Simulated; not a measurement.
## 2H-TaSSe bilayer (AA) in a perpendicular field

What dipole does a perpendicular field induce in the 2H-TaSSe bilayer (AA)? A positive field points along +c.

Method: plane-wave DFT, PBE-D3(BJ), built-in PAW.

### Step 1. The structure

The cell holds 6 atoms: 2 Se, 2 Ta and 2 S. Cell: a = 3.405 Å, b = 3.405 Å, c = 51.599 Å, α = 90.0°, β = 90.0°, γ = 120.0°. Regions: layer 1: 2H-TaSSe, 3 atoms (1 Se, 1 Ta and 1 S); layer 2: 2H-TaSSe, 3 atoms (1 Se, 1 Ta and 1 S). Vacuum lies along c.

Coordinates:

```cif
data_structure
_symmetry_space_group_name_H-M 'P 1'
_symmetry_Int_Tables_number 1
_cell_length_a 3.4050
_cell_length_b 3.4050
_cell_length_c 51.5991
_cell_angle_alpha 90.000
_cell_angle_beta 90.000
_cell_angle_gamma 120.000
_cell_volume 518.09
loop_
_atom_site_label
_atom_site_type_symbol
_atom_site_fract_x
_atom_site_fract_y
_atom_site_fract_z
_atom_site_occupancy
Se1 Se 0.33333 0.66667 0.40020 1
Ta2 Ta 0.00000 0.00000 0.43747 1
S3 S 0.33333 0.66667 0.47045 1
Se4 Se 0.33333 0.66667 0.52955 1
Ta5 Ta 0.00000 0.00000 0.56682 1
S6 S 0.33333 0.66667 0.59980 1
```

### Step 2. Relaxation

The starting cell is a guess, so the in-plane lattice and the atoms are relaxed first, with the slab cut off from its images along the normal.

input.yaml reads:

```yaml
crystal:
  lattice:
    - [3.405, 0.0, 0.0]
    - [-1.7025, 2.9488164999, 0.0]
    - [0.0, 0.0, 51.5990768281]
  atoms:
    - { symbol: Se, position: [0.3333333333, 0.6666666667, 0.4002009584] }
    - { symbol: Ta, position: [0.0, 0.0, 0.4374685429], spin: 1.0 }
    - { symbol: S, position: [0.3333333333, 0.6666666667, 0.4704452077] }
    - { symbol: Se, position: [0.3333333333, 0.6666666667, 0.5295547923] }
    - { symbol: Ta, position: [0.0, 0.0, 0.5668223769], spin: 1.0 }
    - { symbol: S, position: [0.3333333333, 0.6666666667, 0.5997990416] }
  periodic: [true, true, false]
magnetization:
  spin_polarized: true
kpoints:
  mp_grid: { grid: [12, 12, 1] }
hamiltonian:
  xc: pbe
  dispersion: d3bj
scf:
  occupations: { method: fermi_dirac, width: 0.05 }
  convergence: { dr2_threshold: 1.0e-09 }
relax:
  f_tol: 0.004
  max_steps: 90
  cell: {}
output:
  write_potential: true
  write_density: true
  volumetric_format: npy
```

Launch:

```console
$ dft run input.yaml --threads 4 --pin off --max-ram 6144MiB --backend cpu --events-out ev --progress --plain --runs-dir out
```

Numbers of over 12 decimals in the logs are rounded to 6 here.

The program printed:

```text
Warning: relax.cell: scf.convergence.dr2_threshold = 1e-9 eV is looser than the 1.45612505851e-10 eV advised for a relaxation that steers and ends on the stress (1e-10 eV for each atom of the cell: 6, times the square of relax.cell.stress_2d_tol = 0.05 N/m over 20.3 Å (the atoms' height at the walk's start and 5 Å past either face), 2.463e-2 GPa, over a crystal's default 0.05). What an SCF threshold leaves in a stress goes as its square root, and in the free energy as the threshold itself, and one threshold admits the most on a small cell: [figures from the program's tests cut] Set scf.convergence.dr2_threshold to 1.45612505851e-10 eV or tighter. [rest of the remark cut]
Engine: dft, x86_64-unknown-linux-gnu
Pseudopotentials: kind: paw
Pseudopotential: Se, paw, valence charge 16, recommended cutoff 420 eV (normal), Se.paw
Pseudopotential: Ta, paw, valence charge 13, recommended cutoff 420 eV (normal), Ta.paw
Pseudopotential: S, paw, valence charge 6, recommended cutoff 420 eV (normal), S.paw
Functional definition: PBE
  parameter kappa = 0.804
  parameter beta = 0.066725
  exchange = pbe_x(kappa = kappa, mu = beta*pi^2/3)
  correlation = pbe_c(beta = beta)
Crystal: 6 atoms, lattice volume = 518.092 Å³
Basis set: ecut = 420 eV, 10133 PW (Γ), exchange–correlation on 48×48×720 points (8 copies of the dense FFT grid, shifted against one another)
Bands: 44, of which v1, the nominal top of the filled ones, is band 35 counted from 1 (34 counted from 0)
Symmetry: 6 space group operations
Space group: P3m1 (ITA 156), of the structure as read, at distance tolerance 8.0e-5 Å
Magnetic group: BNS 156.49 (UNI 1279), of the structure as read, at distance tolerance 8.0e-5 Å
k-points: 19 of 144 (time reversal used)
Non-local potential: Se, projectors of the file, l = 0: 2, l = 1: 2, l = 2: 3, l = 3: 1
Non-local potential: Ta, projectors of the file, l = 0: 3, l = 1: 2, l = 2: 2, l = 3: 1
Non-local potential: S, projectors of the file, l = 0: 2, l = 1: 2, l = 2: 2
PAW form: soft (Blöchl's): semilocal exchange-correlation on the pseudo side does not see the compensation charge
PAW one-centre angular grid: Se, 590 points (default); XC on 64 Gauss nodes
PAW one-centre angular grid: Ta, 590 points (default); XC on 64 Gauss nodes
PAW one-centre angular grid: S, 110 points (default); XC on 64 Gauss nodes
Initial density: superposition of atomic densities (neutral atoms: chi_scale 0, normalization atom)
Starting moments: Σ|m| = 2 μB on 2 of 6 sites
Initial wavefunctions: pseudopotential atomic-orbital guess
Functional: x = pbe(κ = 0.804, μ = 0.219515), c = pbe(β = 0.066725)
SCF iter   1: F=—  HF=-32614.096582 eV  |F-HF|=—  |Δ(HF+E_count)|=         —  Δρ=1.18e-2 (↑1.18e-2 ↓9.52e-3)  dr2=3.51e0  dr2_m=5.83e-2  M=1.337 μB ∫|m|=1.543 μB  β_m=0.30  ethr=3.10e-3  ⟨swp⟩=14.7  Hψ=10073  notcnv=0
Mixer restart at iter 1: flushing history
preconditioner: auto → LDOS  [metal: Δε(μ)=0.017 eV  Ē_g=8.198 eV  σ=0.050 eV  W_gap=0.09  n_scr=32 (ndim 8)  ℏωp=9.5 eV  f_vac=0.726  D(μ)=3.03/eV (n_scr^D=16)]
spin=Collinear: LDOS preconditioning applied to the charge; magnetization (m = ρ↑ − ρ↓) channel mixes plain (no charge-response kernel on spin).
SCF iter   2: F=—  HF=-32613.454258 eV  |F-HF|=—  |Δ(HF+E_count)|=   6.42e-1  Δρ=7.88e-3 (↑7.88e-3 ↓6.25e-3)  dr2=1.36e0  dr2_m=3.06e-2  M=1.314 μB ∫|m|=1.489 μB  β_m=0.51  ethr=3.10e-3  ⟨swp⟩=2.7  Hψ=2682  notcnv=0  defer=91
SCF iter   3: F=—  HF=-32613.246643 eV  |F-HF|=—  |Δ(HF+E_count)|=   2.08e-1  Δρ=2.25e-3 (↑2.17e-3 ↓2.25e-3)  dr2=5.12e-2  dr2_m=4.05e-3  M=1.238 μB ∫|m|=1.335 μB  β_m=0.72  ethr=1.95e-3  ⟨swp⟩=4.0  Hψ=3458  notcnv=0  defer=91
SCF iter   4: F=—  HF=-32613.274416 eV  |F-HF|=—  |Δ(HF+E_count)|=         —  Δρ=1.54e-3 (↑1.54e-3 ↓7.45e-4)  dr2=2.02e-2  dr2_m=4.62e-3  M=1.066 μB ∫|m|=1.107 μB  β_m=0.72  ethr=7.31e-5  ⟨swp⟩=3.6  Hψ=4056  notcnv=0  defer=97
SCF iter   5: F=—  HF=-32613.271880 eV  |F-HF|=—  |Δ(HF+E_count)|=   2.54e-3  Δρ=5.91e-4 (↑4.49e-4 ↓5.91e-4)  dr2=1.41e-3  dr2_m=1.20e-3  M=1.010 μB ∫|m|=1.038 μB  β_m=0.86  ethr=2.88e-5  ⟨swp⟩=2.9  Hψ=3176  notcnv=0  defer=97
SCF iter   6: F=—  HF=-32613.273506 eV  |F-HF|=—  |Δ(HF+E_count)|=   1.63e-3  Δρ=3.65e-4 (↑3.65e-4 ↓3.19e-4)  dr2=7.90e-4  dr2_m=5.18e-4  M=0.938 μB ∫|m|=0.959 μB  β_m=0.93  ethr=2.01e-6  ⟨swp⟩=3.7  Hψ=3763  notcnv=0  defer=98
SCF iter   7: F=—  HF=-32613.274515 eV  |F-HF|=—  |Δ(HF+E_count)|=   1.01e-3  Δρ=2.11e-4 (↑2.11e-4 ↓1.95e-4)  dr2=1.99e-4  dr2_m=1.76e-4  M=0.858 μB ∫|m|=0.873 μB  β_m=0.95  ethr=1.13e-6  ⟨swp⟩=2.8  Hψ=3245  notcnv=0  defer=97
SCF iter   8: F=—  HF=-32613.275070 eV  |F-HF|=—  |Δ(HF+E_count)|=   5.55e-4  Δρ=1.20e-4 (↑1.10e-4 ↓1.20e-4)  dr2=7.04e-5  dr2_m=5.78e-5  M=0.777 μB ∫|m|=0.789 μB  β_m=0.98  ethr=2.85e-7  ⟨swp⟩=3.6  Hψ=3755  notcnv=0  defer=97
SCF iter   9: F=—  HF=-32613.275503 eV  |F-HF|=—  |Δ(HF+E_count)|=   4.33e-4  Δρ=6.75e-5 (↑6.20e-5 ↓6.75e-5)  dr2=4.83e-5  dr2_m=1.38e-5  M=0.667 μB ∫|m|=0.677 μB  β_m=0.96  ethr=1.01e-7  ⟨swp⟩=4.3  Hψ=4155  notcnv=0  defer=97
SCF iter  10: F=—  HF=-32613.275576 eV  |F-HF|=—  |Δ(HF+E_count)|=   7.27e-5  Δρ=3.44e-5 (↑3.44e-5 ↓3.34e-5)  dr2=4.74e-6  dr2_m=5.08e-6  M=0.613 μB ∫|m|=0.622 μB  β_m=0.98  ethr=6.91e-8  ⟨swp⟩=3.5  Hψ=3745  notcnv=0  defer=97
SCF iter  11: F=—  HF=-32613.275600 eV  |F-HF|=—  |Δ(HF+E_count)|=   2.40e-5  Δρ=2.37e-5 (↑2.17e-5 ↓2.37e-5)  dr2=3.44e-6  dr2_m=2.13e-6  M=0.581 μB ∫|m|=0.589 μB  β_m=0.99  ethr=6.77e-9  ⟨swp⟩=4.7  Hψ=4521  notcnv=0  defer=97
SCF iter  12: F=—  HF=-32613.275607 eV  |F-HF|=—  |Δ(HF+E_count)|=   7.12e-6  Δρ=1.88e-5 (↑1.73e-5 ↓1.88e-5)  dr2=1.75e-6  dr2_m=1.45e-6  M=0.568 μB ∫|m|=0.576 μB  β_m=1.00  ethr=4.91e-9  ⟨swp⟩=3.4  Hψ=3758  notcnv=0  defer=97
SCF iter  13: F=—  HF=-32613.275612 eV  |F-HF|=—  |Δ(HF+E_count)|=   5.23e-6  Δρ=1.59e-5 (↑1.39e-5 ↓1.59e-5)  dr2=1.70e-6  dr2_m=1.02e-6  M=0.572 μB ∫|m|=0.580 μB  β_m=1.00  ethr=2.50e-9  ⟨swp⟩=3.5  Hψ=4096  notcnv=0  defer=97
SCF iter  14: F=—  HF=-32613.275616 eV  |F-HF|=—  |Δ(HF+E_count)|=   3.69e-6  Δρ=1.26e-5 (↑1.17e-5 ↓1.26e-5)  dr2=4.92e-7  dr2_m=6.63e-7  M=0.574 μB ∫|m|=0.583 μB  β_m=1.00  ethr=2.42e-9  ⟨swp⟩=2.9  Hψ=3279  notcnv=0  defer=97
SCF iter  15: F=—  HF=-32613.275623 eV  |F-HF|=—  |Δ(HF+E_count)|=   6.64e-6  Δρ=4.61e-6 (↑3.77e-6 ↓4.61e-6)  dr2=8.46e-7  dr2_m=1.87e-8  M=0.575 μB ∫|m|=0.584 μB  β_m=0.93  ethr=7.03e-10  ⟨swp⟩=4.7  Hψ=4753  notcnv=0  defer=97
[...]
relax step   4: F+E_penalty+E_count = -32614.45853001 eV  Δ(F+E_penalty+E_count) = -2.042e-3 eV  max|allowed force component| = 6.166e-2 eV/Å  Δτ_max = 0.0797 Å  P = +0.314 N/m  Ω = 506.418 Å³  energy of the carried Pulay correction = +3.779e-4 eV  fix = [c, alpha, beta]  reactions: c +0.000 N/m  (12 SCF iters, accepted)
[...]
relax step   5: F+E_penalty+E_count = -32614.45984336 eV  Δ(F+E_penalty+E_count) = -1.313e-3 eV  max|allowed force component| = 9.795e-3 eV/Å  Δτ_max = 0.0336 Å  P = -0.067 N/m  Ω = 507.474 Å³  energy of the carried Pulay correction = +3.434e-4 eV  fix = [c, alpha, beta]  reactions: c -0.000 N/m  (11 SCF iters, accepted)
[...]
relax step   6: F+E_penalty+E_count = -32614.45986677 eV  Δ(F+E_penalty+E_count) = -2.341e-5 eV  max|allowed force component| = 1.178e-3 eV/Å  Δτ_max = 0.0040 Å  P = +0.006 N/m  Ω = 507.320 Å³  energy of the carried Pulay correction = +3.484e-4 eV  fix = [c, alpha, beta]  reactions: c +0.000 N/m  (7 SCF iters, accepted)
Initial wavefunctions: pseudopotential atomic-orbital guess (no wavefunctions were taken with the density)
iter 1 solved again at ethr=6.38e-8 eV; its pass at ethr=3.10e-3 eV (dr2=4.47e-5 eV) is discarded
SCF iter   1: F=—  HF=-32614.459614 eV  |F-HF|=—  |Δ(HF+E_count)|=         —  Δρ=5.72e-6 (↑5.72e-6 ↓5.70e-6)  dr2=7.81e-8  dr2_m=6.62e-11  M=0.000 μB ∫|m|=0.000 μB  β_m=0.65  ethr=6.38e-8  ⟨swp⟩=6.8  Hψ=19124  notcnv=0
preconditioner: auto → LDOS  [metal: Δε(μ)=0.013 eV  Ē_g=8.548 eV  σ=0.050 eV  W_gap=0.07  n_scr=26 (ndim 8)  ℏωp=9.6 eV  f_vac=0.737  D(μ)=5.13/eV (n_scr^D=22)]
spin=Collinear: LDOS preconditioning applied to the charge; magnetization (m = ρ↑ − ρ↓) channel mixes plain (no charge-response kernel on spin).
SCF iter   2: F=—  HF=-32614.459495 eV  |F-HF|=—  |Δ(HF+E_count)|=   1.19e-4  Δρ=2.07e-6 (↑2.07e-6 ↓2.06e-6)  dr2=1.60e-8  dr2_m=4.93e-11  M=0.000 μB ∫|m|=0.000 μB  β_m=0.52  ethr=1.12e-10  ⟨swp⟩=4.3  Hψ=4678  notcnv=0
SCF iter   3: F=—  HF=-32614.459495 eV  |F-HF|=—  |Δ(HF+E_count)|=   1.45e-8  Δρ=8.77e-7 (↑8.77e-7 ↓8.68e-7)  dr2=1.70e-9  dr2_m=3.95e-11  M=0.000 μB ∫|m|=0.000 μB  β_m=0.62  ethr=2.28e-11  ⟨swp⟩=2.9  Hψ=3252  notcnv=0
SCF iter   4: F=-32614.459495 eV  HF=-32614.459495 eV  |F-HF|=1.55e-9  |Δ(HF+E_count)|=   6.05e-9  Δρ=1.24e-7 (↑1.14e-7 ↓1.24e-7)  dr2=6.01e-11  dr2_m=1.44e-11  M=0.000 μB ∫|m|=0.000 μB  ethr=1.43e-12  ⟨swp⟩=13.8  Hψ=13789  notcnv=0
the starting moments were not kept: the SCF closed with an absolute magnetisation of 9.0e-5 μB, where they sum to 2 μB in size (2 sites). That is at most 0.1 of that sum. Measured as dr2_m measures the in/out step, that magnetisation stands 5.2e-10 eV from none, at or under the dr2_threshold of 1.0e-9 eV: it is no larger than a step whose dr2_m would equal this threshold.
SCF 7 converged in 4 iterations: F = -32614.459495 eV  dr2 = 6.01e-11
relax step   7: F+E_penalty+E_count = -32614.45949487 eV  Δ(F+E_penalty+E_count) = +3.719e-4 eV  max|allowed force component| = 1.251e-3 eV/Å  Δτ_max = 0.0000 Å  P = +0.006 N/m  Ω = 507.320 Å³  fix = [c, alpha, beta]  reactions: c +0.000 N/m  stress off target by 5.98e-3 N/m on what of the cell is left free  SCF on the basis re-selected at this cell (its energy is not comparable with the rows above)  (4 SCF iters)
basis re-selected at this cell: Δ(F+E_penalty+E_count) = +3.719e-4 eV, ΔP = +0.000 N/m vs the last step (what re-selecting the basis moved, of the pressure what is left beyond the Pulay correction that the steps carried, after the strain that the cell walked since its last selection, with what the two solves' SCF thresholds leave and, on support functions, any second-order correction that the steps lacked; it is no m [...]
WARN: The input density's exchange-correlation potential varies sharply where the density is thin. Do not read a vacuum level from v_tot or v_xc, or from such a field of the output density. On a cell that repeats whose density bears no net charge and no dipole along the vacuum's axis use v_es (v_loc + v_h of the components); under efield.dipole_correction with no amplitude use v_es + v_field, which holds any external [...]
SCF converged after 4 iterations
Magnetization: 0.0001 μB (35.0000 up, 35.0000 down)
Absolute magnetization: 0.0001 μB (∫|ρ↑−ρ↓|, with the PAW one-centre terms)
Spin contamination: 0.0000 ħ² per cell (⟨S²⟩ above its minimum at these occupations)
Per-site moments (μB) at R_I (Å): [(1.175471873029399e-6, 1.074833), (2.0734673216191488e-5, 1.015407), (3.149152545487318e-6, 1.015407), (1.2281305834567767e-6, 1.072233), (1.6548573843518024e-5, 1.018330), (1.8744327223030107e-6, 1.018330)]
Free energy (F): -32614.459495 eV
Harris-Foulkes:  -32614.459495 eV  (|F-HF|=1.55e-9)
Internal energy: -32614.417696 eV  (E = F + TS)
E sigma→0 (E₀):  -32614.438595 eV
Entropy (-TS):   -0.041799 eV (-6.966 meV/atom)
Fermi energy:    -5.597121 eV
--- Per-component energies (eV) ---
  E_band       = -2195.360369
  E_kinetic    = 1185.157300
  E_local      = -404005.015373  (includes V_loc(G=0)·N_el)
  E_nonlocal   = -1106.176425
  E_hartree    = 201155.019730
  E_xc         = -841.226260
  E_vxc        = -781.487836  (∫ρ·V_xc dr)
  E_paw        = -21816.268152  (= ΣΔE_a)
  E_vpaw       = 202.124822  (= ΣTr[D̂ρ^β])
  E_aug_tail   = -0.000886  (compensation charges beyond the density's cutoff)
  E_ewald      = 192816.181849
  E_disp       = -2.089479  (pairwise vdW)
  E_smearing   = -0.041799  (= −TS)
  E_closure    = -0.000000  (closes the sum)
  Σ components = -32614.459495   (vs F -32614.459495, Δ=0.00e0)
--- Forces (eV/Å), atoms counted from 1 ---
  atom   1  Se    -0.00000000    -0.00000000    -0.00125132
  atom   2  Ta    -0.00000000    -0.00000000     0.00074474
  atom   3  S      0.00000000    -0.00000000     0.00010128
  atom   4  Se     0.00000000    -0.00000000    -0.00091887
  atom   5  Ta     0.00000000    -0.00000000     0.00096974
  atom   6  S     -0.00000000    -0.00000000     0.00035492
  max |Σ_I F_I| component: 4.80e-7 eV/Å
--- 2D stress c σ (N/m, compression-positive) ---
        0.005984       0.000000       0.000000
        0.000000       0.005984       0.000000
        0.000000       0.000000       0.000000
  P = ½ c Tr σ = 0.0060 N/m
--- Band table (eV; the first three rows and the last of 38) ---
  k-point 0 ↑: bands = [... 31 lower, -6.4769, -6.4381, -6.4381, -4.9174, -4.4055, -2.3752, -2.3752, -2.3155, ... 5 higher]
  k-point 1 ↑: bands = [... 31 lower, -6.6072, -6.5633, -6.4260, -4.9744, -4.5510, -2.6161, -2.5344, -2.3739, ... 5 higher]
  k-point 2 ↑: bands = [... 31 lower, -6.8431, -6.7861, -6.4910, -5.2375, -4.9964, -3.0049, -2.7457, -2.5298, ... 5 higher]
  k-point 18 ↓: bands = [... 31 lower, -8.3683, -7.6793, -7.1125, -5.0059, -4.9424, -3.3095, -3.2928, -1.9138, ... 5 higher]
  the weakly bound empty levels are not read free of the cell's end (no_gap_told)
--- Relaxed structure (6 steps of the walk, 6 accepted, 1 SCFs on fresh bases) ---
  F+E_penalty+E_count = -32614.45949487 eV   max|allowed force component| = 1.251e-3 eV/Å   (the final SCF, on the basis selected at the relaxed cell)
  cell:  # Å, volume = 507.3202 Å³
    - [3.369417, -2.6336479786912943e-18, 0]
    - [-1.684709, 2.918001, 0]
    - [0, 0, 51.5990768281]
  atoms:
    - { symbol: Se, position: [0.333333, 0.666667, 0.404091] }
    - { symbol: Ta, position: [4.239293307226154e-19, -3.700743415524894e-17, 0.437687] }
    - { symbol: S, position: [0.333333, 0.666667, 0.466919] }
    - { symbol: Se, position: [0.333333, 0.666667, 0.533105] }
    - { symbol: Ta, position: [-5.931370993964794e-19, -3.700743415524894e-17, 0.566517] }
    - { symbol: S, position: [0.333333, 0.666667, 0.595973] }
```

It took 3.5 min on 4 threads of Intel Xeon Platinum 8259CL at 2.50GHz (Skylake/Cascade Lake), shared host; peak memory 1.5 GiB; 13 min of CPU time.

Relaxation path:

| step | energy less that of the first step (eV) | largest force component (eV/Å) | volume (Å³) |
| --- | --- | --- | --- |
| 1 | 0.0000 | 2.8255 | 518.09 |
| 2 | -1.1651 | 0.5618 | 511.61 |
| 3 | -1.1809 | 0.1919 | 505.90 |
| 4 | -1.1829 | 0.0617 | 506.42 |
| 5 | -1.1842 | 0.0098 | 507.47 |
| 6 | -1.1842 | 0.0012 | 507.32 |
| 7* | -1.1839 | 0.0013 | 507.32 |

Relaxation steps marked * repeat the geometry before them on a plane-wave basis chosen anew for their cell, so energy and pressure can jump there.

The run keeps the 6 symmetry operations that it works with, so distortions that break them were not tested.

| cell as run | before | after | change |
| --- | --- | --- | --- |
| a (Å) | 3.405 | 3.369 | -1.0 % |
| b (Å) | 3.405 | 3.369 | -1.0 % |

The atoms that moved most (Å, along periodic axes as changes of fractional coordinates times the final cell, across vacuum about the mean position):

| atom | dx | dy | dz | length |
| --- | --- | --- | --- | --- |
| Se1 | 0.000 | 0.000 | 0.201 | 0.201 |
| S6 | 0.000 | 0.000 | -0.197 | 0.197 |
| Se4 | 0.000 | 0.000 | 0.183 | 0.183 |
| S3 | 0.000 | 0.000 | -0.182 | 0.182 |
| Ta5 | 0.000 | 0.000 | -0.016 | 0.016 |
| Ta2 | 0.000 | 0.000 | 0.011 | 0.011 |

Final coordinates:

```xyz
6
Lattice="3.3694 0.0000 0.0000 -1.6847 2.9180 0.0000 0.0000 0.0000 51.5991" Properties=species:S:1:pos:R:3
Se    0.0000    1.9453   20.8507
Ta    0.0000    0.0000   22.5842
S     0.0000    1.9453   24.0926
Se    0.0000    1.9453   27.5077
Ta    0.0000    0.0000   29.2318
S     0.0000    1.9453   30.7516
```

This step gave:

* energy at zero smearing: -32614.4386 eV

The lattice constant a goes from 3.405 to 3.369 Å.

[end of part 1 of 3]

[Logs are printed without paths, hosts, clocks, repeated set-up lines and the standing remarks that a program may print on its own settings, such as how far it seeks lower states.]

[Hosts, paths, dates, database ids (printed as entryN), source tags and the programs' standing remarks are cut or masked in the printed files.]

[Maps of the electrostatic potential energy from the program leave out the sawtooth potential of an applied field or a dipole correction, so their vacuum need not be flat; planar profiles and work functions include it.]
